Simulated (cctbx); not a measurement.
# X-rays or neutrons for the lightest atoms?

Cell a = 13.6220 Å, b = 16.5160 Å, c = 7.5490 Å, α = 90.00°, β = 107.88°, γ = 90.00°; space group C2/c (no. 15); content I24 Al8 N8 H24. The heavier atoms are placed; H is still missing.

Simulated single-crystal data (cctbx): Mo Kα, λ = 0.71073 Å, to d = 0.75 Å, 70 % of the full sphere, strongest reflection 40000 counts, noise from counting, a 4 % proportional error and a noise floor of 4 counts (s.d.); no absorption.

Refinement without H (map in e/Å³):

```text
Rint 0.031, 1978 unique reflections to 0.75 A
cycle     R1     wR2    GooF  max shift (A)
   1  0.1669  0.4262  11.470   0.04447
   2  0.0146  0.0382   1.027   0.00007
final R1 0.0146 wR2 0.0382 GooF 1.027  parameters 20  data/parameter 98.9
atom        x        y        z      Ueq    occ   su(xyz)  su(Uiso or U11)
I1     0.36330  0.81159  0.08190   0.0076  1.000  0.00002  0.0001
I2     0.17780  0.83639  0.34496   0.0068  1.000  0.00002  0.0001
I3     0.32561  0.00450  0.27121   0.0058  1.000  0.00002  0.0001
Al1    0.19616  0.89674  0.02959   0.0112  1.000  0.00011  0.0001
N1     0.45086  0.83574  0.63679   0.0117  1.000  0.00033  0.0004
difference map: max 1.17 min -0.63 rms 0.16
Q1    0.0209  0.3354  0.9757    8    1.19  1.03 A from N1
Q2    0.1105  0.2805  0.8604    8    1.08  1.24 A from N1
Q3    0.1017  0.4018  0.8633    8    0.92  1.31 A from N1
Q4    0.0344  0.1976  0.2842    8    0.62  2.38 A from I1
Q5    0.1955  0.2518  0.1052    8    0.61  2.16 A from I2
Q6    0.2553  0.2275  0.0533    8    0.57  1.92 A from I2
Q7    0.1509  0.1338  0.9423    8    0.56  1.04 A from I2
Q8    0.2349  0.3819  0.3522    8    0.53  1.11 A from Al1
```

Simulated single-crystal data (cctbx): neutrons of λ = 1.17 Å, to d = 0.8 Å, 70 % of the full sphere, strongest reflection 5000 counts, noise from counting, a 4 % proportional error and a noise floor of 4 counts (s.d.); no absorption.

Refinement without H (map in fm/Å³; only maxima are listed):

```text
Rint 0.043, 1650 unique reflections to 0.80 A
cycle     R1     wR2    GooF  max shift (A)
   1  0.4324  0.7740  13.571   0.05770
   8  0.3691  0.6912  12.119   0.00119
final R1 0.3687 wR2 0.6909 GooF 12.115  parameters 20  data/parameter 82.5
atom        x        y        z      Ueq    occ   su(xyz)  su(Uiso or U11)
I1     0.36344  0.81232  0.08312   0.0001  1.000  0.00124  0.0019
I2     0.17891  0.83685  0.34652   0.0001  1.000  0.00108  0.0019
I3     0.32720  0.00472  0.27165   0.0001  1.000  0.00120  0.0020
Al1    0.19542  0.89650  0.02777   0.0001  1.000  0.00177  0.0025
N1     0.45053  0.83521  0.63591   0.0020  1.000  0.00068  0.0014
difference map: max 21.64 min -23.80 rms 1.54
Q1    0.0489  0.3378  0.8652    8   23.05  0.05 A from N1
Q2    0.1759  0.1634  0.8439    8   15.63  0.04 A from I2
Q3    0.1764  0.5040  0.2304    8   15.45  0.05 A from I3
Q4    0.1370  0.3083  0.4228    8   14.09  0.08 A from I1
Q5    0.1995  0.1018  0.5306    8    7.05  0.06 A from Al1
Q6    0.1041  0.3893  0.7704    8    4.28  1.48 A from N1
Q7    0.1382  0.3659  0.9269    8    3.41  1.26 A from N1
Q8    0.0251  0.3864  0.9788    8    3.32  1.32 A from N1
```

**Question.** Where is H, and which data fix it better?

H sits at (0.3989, 0.7820, 0.6289), (0.4042, 0.8921, 0.6305) and (0.4736, 0.8374, 0.5333). Adding it takes R1 from 0.015 to 0.013 with X-rays and from 0.369 to 0.022 with neutrons. Its largest coordinate s.u. is 0.00600 with X-rays and 0.00015 with neutrons, so neutrons fix it better in these data. In the X-ray map Q1, Q2 and Q3 mark it. No listed neutron peak is on it. Natural H has a negative scattering length, so it shows as a hole in the neutron map (minimum -23.8), not among the maxima.

Final neutron refinement:

```text
Rint 0.043, 1650 unique reflections to 0.80 A
cycle     R1     wR2    GooF  max shift (A)
   1  0.1551  0.3467   6.102   0.05113
   2  0.0225  0.0534   0.940   0.00000
final R1 0.0225 wR2 0.0534 GooF 0.940  parameters 32  data/parameter 51.6
atom        x        y        z      Ueq    occ   su(xyz)  su(Uiso or U11)
I1     0.36327  0.81160  0.08171   0.0077  1.000  0.00007  0.0001
I2     0.17781  0.83642  0.34501   0.0068  1.000  0.00007  0.0001
I3     0.32561  0.00445  0.27127   0.0057  1.000  0.00006  0.0001
Al1    0.19625  0.89666  0.02952   0.0116  1.000  0.00011  0.0002
N1     0.45065  0.83570  0.63665   0.0118  1.000  0.00004  0.0001
H1     0.39889  0.78200  0.62905   0.0279  1.000  0.00015  0.0002
H2     0.40423  0.89208  0.63062   0.0224  1.000  0.00013  0.0002
H3     0.47360  0.83733  0.53333   0.0222  1.000  0.00013  0.0002
difference map: max 0.31 min -0.34 rms 0.08
Q1    0.2556  0.2008  0.3534    8    0.32  1.90 A from I1
Q2    0.1250  0.4737  0.0391    8    0.29  1.47 A from I3
Q3    0.2321  0.3139  0.2876    8    0.28  1.84 A from I2
Q4    0.1922  0.0893  0.7207    8    0.28  1.48 A from Al1
Q5    0.1240  0.3305  0.2934    8    0.26  0.96 A from I1
Q6    0.0000  0.1992  0.2500    4    0.26  2.66 A from I1
```

This is a model crystal, built by substitution and not relaxed, with assumed displacement parameters.

Wall times in the study that this comes from, which may hold more runs than are used here (cctbx, AlH3I3N), all on 1 thread of Arm Neoverse V2, shared host:

| run | runs | wall time |
| --- | --- | --- |
| simulated reflections | 2 | 0.23 to 0.24 s each |
| refinement | 4 | 0.35 to 0.63 s each |

[Middle refinement cycles are left out of these outputs.]

[Logs are printed without paths, hosts, clocks, repeated set-up lines and the standing remarks that a program may print on its own settings, such as how far it seeks lower states.]
